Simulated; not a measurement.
# Au(111) / 3 layers Ti(0001) / Au(111): conductance against the functional

Aim: how far does the functional move the conductance of Au(111) / 3 layers Ti(0001) / Au(111), and what does each rung cost?

Calculated with an electronic-structure code; plane-wave DFT, LDA, PAW files; ballistic transport by layer matching (Landauer), zero bias, in the first sound run; inputs show where later runs differ.

## 1. Set-up

The cell holds 11 atoms: 8 Au and 3 Ti. Its edges and angles: a = 2.884 Å, b = 2.884 Å, c = 26.192 Å, α = 90.0°, β = 90.0°, γ = 120.0°. It derives from Au and Ti. Regions: lead, 8 atoms (8 Au); films, 3 atoms (3 Ti). The structure is stacked along c, and the current runs across the ab planes.

## 2. Rung 1

This rung of a ladder sets the functional to lda, with a cutoff of 420 eV. Energies from -0.27 to 0.27 eV in steps of 0.036 eV cover the slope of the Fermi function at 300 K, so the program can form a conductance.

Input file input.yaml:

```yaml
crystal:
  lattice:
    - [2.8837582304, 0.0, 0.0]
    - [-1.4418791152, 2.4974078859, 0.0]
    - [0.0, 0.0, 26.1922599811]
  atoms:
    - { symbol: Au, position: [0.0, 0.0, 0.0449479872] }
    - { symbol: Au, position: [0.3333333333, 0.6666666667, 0.1348439617] }
    - { symbol: Au, position: [0.6666666667, 0.3333333333, 0.2247399362] }
    - { symbol: Au, position: [0.0, 0.0, 0.3146359107] }
    - { symbol: Ti, position: [0.3333333333, 0.6666666667, 0.4063892653] }
    - { symbol: Ti, position: [0.6666666667, 0.3333333333, 0.5] }
    - { symbol: Ti, position: [0.3333333333, 0.6666666667, 0.5936107347] }
    - { symbol: Au, position: [0.6666666667, 0.3333333333, 0.6853640893] }
    - { symbol: Au, position: [0.0, 0.0, 0.7752600638] }
    - { symbol: Au, position: [0.3333333333, 0.6666666667, 0.8651560383] }
    - { symbol: Au, position: [0.6666666667, 0.3333333333, 0.9550520128] }
kpoints:
  mp_grid: { grid: [13, 13, 1] }
hamiltonian:
  xc: lda
scf:
  occupations: { method: fermi_dirac, width: 0.1 }
output:
  transmission:
    leads: [[0, 1]]
    kmesh: [20, 20]
    e_range: [-0.27, 0.27]
    de: 0.036
```

Started as:

```bash
> dft run input.yaml --threads 4 --pin off --max-ram 8192MiB --backend cpu --events-out ev --progress --plain --runs-dir out
```

Numbers of over 12 decimals in the logs are rounded to 6 here.

Log:

```text
Engine: dft, aarch64-unknown-linux-gnu
Pseudopotentials: kind: paw
Pseudopotential: Au, paw, valence charge 19, recommended cutoff 420 eV (normal), Au.paw
Pseudopotential: Ti, paw, valence charge 12, recommended cutoff 420 eV (normal), Ti.paw
Functional definition: SPW92
  exchange = slater_x
  correlation = pw_c
Crystal: 11 atoms, lattice volume = 188.635 Å³
Basis set: ecut = 420 eV, 3687 PW (Γ)
Bands: 113, of which v1, the nominal top of the filled ones, is band 94 counted from 1 (93 counted from 0)
Symmetry: 6 space group operations
Space group: P3m1 (ITA 156), of the structure as read, at distance tolerance 5.7e-5 Å
k-points: 21 of 169 (time reversal used)
Non-local potential: Au, projectors of the file, l = 0: 3, l = 1: 2, l = 2: 2, l = 3: 1
Non-local potential: Ti, projectors of the file, l = 0: 3, l = 1: 2, l = 2: 3, l = 3: 1
PAW form: soft (Blöchl's): semilocal exchange-correlation on the pseudo side does not see the compensation charge
PAW frozen core: Au, regenerated for the run's functional, and the local potential with it (the file was generated under x = pbe(κ = 0.804, μ = 0.219515), c = pbe(β = 0.066725))
PAW frozen core: Ti, regenerated for the run's functional, and the local potential with it (the file was generated under x = pbe(κ = 0.804, μ = 0.219515), c = pbe(β = 0.066725))
PAW one-centre angular grid: Au, 590 points (default); XC on 64 Gauss nodes
PAW one-centre angular grid: Ti, 590 points (default); XC on 64 Gauss nodes
Initial density: superposition of atomic densities (neutral atoms: chi_scale 0, normalization atom), corrected by the library's trained network
Initial wavefunctions: pseudopotential atomic-orbital guess
Functional: x = slater, c = lda
SCF iter   1: F=—  HF=-110271.153782 eV  |F-HF|=—  |Δ(HF+E_count)|=         —  Δρ=1.49e-2  dr2=1.38e1  ethr=1.77e-3  ⟨swp⟩=3.9  Hψ=6700  notcnv=0  defer=16
preconditioner: auto → Kerker (q_TF=auto, 2.727 Å⁻¹)  [metal: Δε(μ)=0.029 eV  Ē_g=6.447 eV  σ=0.100 eV  W_gap=0.07  n_scr=76 (ndim 8)  ℏωp=27.0 eV  f_vac=0.000  D(μ)=7.50/eV (n_scr^D=64)]
SCF iter   2: F=—  HF=-110271.065577 eV  |F-HF|=—  |Δ(HF+E_count)|=   8.82e-2  Δρ=8.47e-3  dr2=6.60e0  ethr=1.77e-3  ⟨swp⟩=1.0  Hψ=2730  notcnv=0  defer=19
SCF iter   3: F=—  HF=-110270.994453 eV  |F-HF|=—  |Δ(HF+E_count)|=   7.11e-2  Δρ=1.67e-3  dr2=6.17e-1  ethr=1.77e-3  ⟨swp⟩=1.0  Hψ=2326  notcnv=0  defer=19
SCF iter   4: F=—  HF=-110270.986475 eV  |F-HF|=—  |Δ(HF+E_count)|=   7.98e-3  Δρ=9.09e-4  dr2=2.64e-2  ethr=3.28e-4  ⟨swp⟩=1.0  Hψ=2711  notcnv=0  defer=31
SCF iter   5: F=—  HF=-110270.985234 eV  |F-HF|=—  |Δ(HF+E_count)|=   1.24e-3  Δρ=2.84e-4  dr2=4.73e-3  ethr=1.40e-5  ⟨swp⟩=1.0  Hψ=2347  notcnv=0  defer=31
SCF iter   6: F=—  HF=-110270.985068 eV  |F-HF|=—  |Δ(HF+E_count)|=   1.66e-4  Δρ=7.91e-5  dr2=2.51e-4  ethr=2.52e-6  ⟨swp⟩=1.0  Hψ=2328  notcnv=0  defer=31
SCF iter   7: F=—  HF=-110270.985060 eV  |F-HF|=—  |Δ(HF+E_count)|=   7.14e-6  Δρ=3.83e-5  dr2=4.68e-5  ethr=1.34e-7  ⟨swp⟩=1.0  Hψ=2329  notcnv=0  defer=31
SCF iter   8: F=—  HF=-110270.985175 eV  |F-HF|=—  |Δ(HF+E_count)|=   1.15e-4  Δρ=1.61e-5  dr2=4.74e-6  ethr=2.49e-8  ⟨swp⟩=1.2  Hψ=2334  notcnv=0  defer=31
SCF iter   9: F=—  HF=-110270.985175 eV  |F-HF|=—  |Δ(HF+E_count)|=   3.86e-7  Δρ=5.60e-6  dr2=8.89e-7  ethr=2.52e-9  ⟨swp⟩=1.9  Hψ=2460  notcnv=0  defer=31
SCF iter  10: F=-110270.985175 eV  HF=-110270.985175 eV  |F-HF|=3.54e-8  |Δ(HF+E_count)|=   3.99e-8  Δρ=1.96e-6  dr2=3.84e-8  ethr=5.32e-11  ⟨swp⟩=7.0  Hψ=6112  notcnv=0
SCF 1 converged in 10 iterations: F = -110270.985175 eV  dr2 = 3.84e-8
  greatest PAW one-centre occupation: 1.003 electrons in one spin orbital (limit 2), on the Au atom at site 3 (counted from 0), in its partial waves of l = 0
transmission: 179 of 1760 steps passed
transmission: 355 of 1760 steps passed
[...]
transmission: 1760 of 1760 steps passed
SCF converged after 10 iterations
Free energy (F): -110270.985175 eV
Harris-Foulkes:  -110270.985175 eV  (|F-HF|=3.54e-8)
Internal energy: -110270.762629 eV  (E = F + TS)
E sigma→0 (E₀):  -110270.873902 eV
Entropy (-TS):   -0.222546 eV (-20.231 meV/atom)
Fermi energy:    18.305981 eV
--- Per-component energies (eV) ---
  E_band       = -2315.799994
  E_kinetic    = 5654.039959
  E_local      = -31982.561312  (includes V_loc(G=0)·N_el)
  E_nonlocal   = 684.923219
  E_hartree    = 14670.879109
  E_xc         = -2103.517181
  E_vxc        = -2564.816610  (∫ρ·V_xc dr)
  E_paw        = -78382.680789  (= ΣΔE_a)
  E_vpaw       = -3449.156641  (= ΣTr[D̂ρ^β])
  E_aug_tail   = 0.011051  (compensation charges beyond the density's cutoff)
  E_ewald      = -18817.016277
  E_core_change = 5.159592  (= ΣΔE_core)
  E_smearing   = -0.222546  (= −TS)
  E_closure    = 0.000000  (closes the sum)
  Σ components = -110270.985175   (vs F -110270.985175, Δ=0.00e0)
--- Band table (eV; the first three rows and the last of 21) ---
  k-point 0: bands = [... 90 lower, 15.9877, 16.1671, 16.2381, 16.2381, 17.1106, 17.4030, 18.2718, 18.5720, ... 15 higher]
  k-point 1: bands = [... 90 lower, 16.0000, 16.2347, 16.2509, 16.7624, 17.5139, 18.0462, 18.1882, 18.5882, ... 15 higher]
  k-point 2: bands = [... 90 lower, 16.2830, 16.3655, 16.6644, 17.2994, 17.9803, 18.2832, 18.5203, 18.7801, ... 15 higher]
  k-point 20: bands = [... 90 lower, 18.2779, 18.3164, 18.6268, 18.7078, 19.6629, 19.8766, 20.1261, 20.4725, ... 15 higher]
--- Transmission ---
  basis      : 61 plane waves across, 40 finite elements along
  points     : 44, standing for a mesh of 20 x 20
  filling    : by the input's occupations and mesh, since the crystals that have channels conduct as metals do. If one of these is a semiconductor, that mesh has misplaced its level
  energies   : 16 from -0.270000 to 0.270000 eV about the Fermi level, 0.036000 eV apart; the leads are filled to 0.000000 eV, and channels, transmission and decay are at 0.018000 eV
  crystal 0  : Au1, at the sites [0, 1], period 2.3546 Å, over 18.84 Å; its Hamiltonian steps by up to 5.8 meV
    offset         : up to 0.0000 Å between an atom of the period and one for which it stands
    filled         : 43.7 meV over the level at which it is neutral
    channels       : 8.025000e-1 a spin
    conductance    : 8.6346e14 S/m² at 300 K; may be off by some 0.0 % by where its bands' edges are placed, 7.1 % from the k-mesh, 0.0 % from the distance to neutral
    slowest decay  : 0.0642 /Å at (0.4500, 0.1000)
  junction   : crystal 0 to crystal 0, 0.70 to 24.54 Å
    transmission   : 1.747109e-1 a spin
    conductance    : 1.9918e14 S/m² at 300 K (2.1741e14 on every other point, 1.9920e14 on every other energy)
    error estimate : 0.0 % from the energy spacing and 0.0 % from band edges of the leads and from resonances (wavevectors taken as independent; lower de), 22.7 % from the k-mesh, 5.7 % from the steps of its leads' Hamiltonians or their offsets (lay more layers), 4.8 % from the distance to neutral
    resistance     : 3.8623e-3 Ω µm² beyond half of each lead's own
```

Run time: 35 s. Hardware: 4 threads of Arm Neoverse V1, shared host; peak memory 0.87 GiB; 2.1 min of CPU time.

Numbers from this step:

- free energy: -110270.9852 eV
- energy at zero smearing: -110270.8739 eV
- Fermi energy: 18.31 eV
- cell area: 7.202 Å²
- step of the lead's potential: 5.8 meV
- ballistic conductance of the lead: 8.63e14 S/m²
- estimated errors of the lead's conductance: 0, 7.1, 0 % (band edges, k-mesh, distance from neutral)
- lead conductance per cell: 0.8026 G₀
- conductance of the junction: 1.99e14 S/m²
- junction conductance per cell: 0.1851 G₀
- estimated errors of the junction's conductance: 0, 0, 22.7, 5.7, 4.8 % (energy step, band edges, k-mesh, leads' steps, distance from neutral)
- area resistance that the stack adds (contact term taken off, spin by spin): 3.862 fΩ m²

Per spin. The transmission, zone mean by energy, zero at the Fermi level:

```csv
energy (eV),"transmission, zone mean"
-0.270,0.321
-0.234,0.305
-0.198,0.267
-0.162,0.210
-0.126,0.186
-0.090,0.183
-0.054,0.220
-0.018,0.186
0.018,0.175
0.054,0.172
0.090,0.180
0.126,0.230
0.162,0.224
0.198,0.216
0.234,0.236
0.270,0.273
```

Per spin. The open channels, zone mean, lead stays at 0.802 for energy from -0.27 to 0.27 eV.

Transmission over k1 and k2. At -0.0180 eV from the Fermi level (the log's summary may quote the solved energy on the other side of it).

Ten even steps from '_' (0.000) to '@' (0.968):
```
##@@##--________--##@@##________________
@@##==..__________..==##@@______________
++--....____________....--++____________
____________......______________________
__________..==++++==..__________________
________..==..........==..______________
++______..++..________..++..______++____
@@--____..++..__________..++..____--@@__
####..____==..____________..==____..####
++@@==..__....______________....__..==@@
######..____==..____________..==____..##
@@__@@--____..++..__________..++..____--
++____++______..++..________..++..______
________________..==..........==..______
____________________..==++++==..________
________________________......__________
++____________++--....____________....--
@@______________@@##==..__________..==##
##________________##@@##--________--##@@
++##@@++______++@@##++##@@++______++@@##
```
Columns: k1 (b1) from -0.5 to 0.45; rows upwards: k2 (b2) from -0.5 to 0.45.

The lead's potential steps by 5.8 meV from period to period, small in itself. The program estimates the junction's conductance to 23 % from the k-mesh, 4.8 % from the leads' distance from neutral and 5.7 % from their steps.

By hand: 1/G − 1/G_lead = 1/0.1992 − 1/0.8635 = 3.86 fΩ m² with G in 10¹⁵ S/m².

## 3. Rung 2

This rung of a ladder sets the functional to pbesol, with a cutoff of 420 eV.

This step: plane-wave DFT, PBEsol, PAW files; ballistic transport by layer matching (Landauer), zero bias.

input.yaml, as its differences from that of step 2:

```diff
@@ -20,3 +20,3 @@
 hamiltonian:
-  xc: lda
+  xc: pbesol
 scf:
```

Log:

```text
[...]
Crystal: 11 atoms, lattice volume = 188.635 Å³
Basis set: ecut = 420 eV, 3687 PW (Γ)
Bands: 113, of which v1, the nominal top of the filled ones, is band 94 counted from 1 (93 counted from 0)
Symmetry: 6 space group operations
[...]
k-points: 21 of 169 (time reversal used)
[...]
--- Transmission ---
  basis      : 61 plane waves across, 40 finite elements along
  points     : 44, standing for a mesh of 20 x 20
[...]
filled         : 42.1 meV over the level at which it is neutral
    channels       : 8.025000e-1 a spin
[...]
slowest decay  : 0.0471 /Å at (0.4500, 0.1000)
  junction   : crystal 0 to crystal 0, 0.70 to 24.54 Å
    transmission   : 1.669858e-1 a spin
[...]
resistance     : 4.0990e-3 Ω µm² beyond half of each lead's own
[key lines of the parts left out:]
SCF converged after 10 iterations
Free energy (F): -111479.042471 eV
Fermi energy:    18.504557 eV
```

Elapsed: 33 s, on 4 threads; peak memory 0.88 GiB; 2.1 min of CPU time.

This step gave:

- free energy: -111479.0425 eV
- energy at zero smearing: -111478.9328 eV
- Fermi energy: 18.50 eV
- step of the lead's potential: 5.9 meV
- ballistic conductance of the lead: 8.64e14 S/m²
- estimated errors of the lead's conductance: 0, 7, 0 % (band edges, k-mesh, distance from neutral)
- lead conductance per cell: 0.8027 G₀
- conductance of the junction: 1.90e14 S/m²
- junction conductance per cell: 0.1768 G₀
- estimated errors of the junction's conductance: 0.1, 0, 23.9, 6.2, 2.6 % (energy step, band edges, k-mesh, leads' steps, distance from neutral)
- area resistance that the stack adds (contact term taken off, spin by spin): 4.099 fΩ m²

Per spin. Transmission, zone mean against energy, zero at the Fermi level:

```csv
energy (eV),"transmission, zone mean"
-0.270,0.309
-0.234,0.304
-0.198,0.256
-0.162,0.201
-0.126,0.174
-0.090,0.169
-0.054,0.189
-0.018,0.183
0.018,0.167
0.054,0.165
0.090,0.175
0.126,0.201
0.162,0.227
0.198,0.211
0.234,0.224
0.270,0.254
```

The conductance of the junction is 1.9e14 S/m², 4.5 % under the 2.0e14 S/m² of the last finished run, within the error estimates, leads' steps apart, of 23 and 24 %.

## 4. Rung 3

This rung of a ladder sets the functional to pbe, with a cutoff of 420 eV.

This step: plane-wave DFT, PBE, PAW files; ballistic transport by layer matching (Landauer), zero bias.

input.yaml, as its differences from that of step 3:

```diff
@@ -20,3 +20,3 @@
 hamiltonian:
-  xc: pbesol
+  xc: pbe
 scf:
```

Log:

```text
[...]
Crystal: 11 atoms, lattice volume = 188.635 Å³
Basis set: ecut = 420 eV, 3687 PW (Γ)
Bands: 113, of which v1, the nominal top of the filled ones, is band 94 counted from 1 (93 counted from 0)
Symmetry: 6 space group operations
[...]
k-points: 21 of 169 (time reversal used)
[...]
--- Transmission ---
  basis      : 61 plane waves across, 40 finite elements along
  points     : 44, standing for a mesh of 20 x 20
[...]
filled         : 46.6 meV over the level at which it is neutral
    channels       : 8.025000e-1 a spin
[...]
slowest decay  : 0.0637 /Å at (0.4500, 0.1000)
  junction   : crystal 0 to crystal 0, 0.70 to 24.54 Å
    transmission   : 1.645776e-1 a spin
[...]
resistance     : 4.1811e-3 Ω µm² beyond half of each lead's own
[key lines of the parts left out:]
SCF converged after 10 iterations
Free energy (F): -112693.992279 eV
Fermi energy:    18.693302 eV
```

Elapsed: 33 s, on 4 threads; peak memory 0.88 GiB; 2.1 min of CPU time.

This step gave:

```yaml
free_energy: -112693.9923 eV
energy_at_zero_smearing: -112693.8830 eV
fermi_energy: 18.69 eV
step_of_the_lead_s_potential: 5.6 meV
ballistic_conductance_of_the_lead: 8.63e14 S/m²
estimated_errors_of_the_lead_s_conductance: 0, 7.1, 0 % (band edges, k-mesh, distance from neutral)
lead_conductance_per_cell: 0.8026 G₀
conductance_of_the_junction: 1.87e14 S/m²
junction_conductance_per_cell: 0.1741 G₀
estimated_errors_of_the_junction_s_conductance: 0.1, 0, 24.4, 5.8, 2.6 % (energy step, band edges, k-mesh, leads' steps, distance from neutral)
area_resistance_that_the_stack_adds_contact_term_taken_off_spin_by_spin: 4.181 fΩ m²
```

The conductance of the junction is 1.9e14 S/m², 1.5 % under the 1.9e14 S/m² of the last finished run, within the error estimates, leads' steps apart, of 24 and 24 %.

[end of part 1 of 2]

[Logs are printed without paths, hosts, clocks, repeated set-up lines and the standing remarks that a program may print on its own settings, such as how far it seeks lower states.]

[Hosts, paths, dates, database ids (printed as entryN), source tags and the programs' standing remarks are cut or masked in the printed files.]
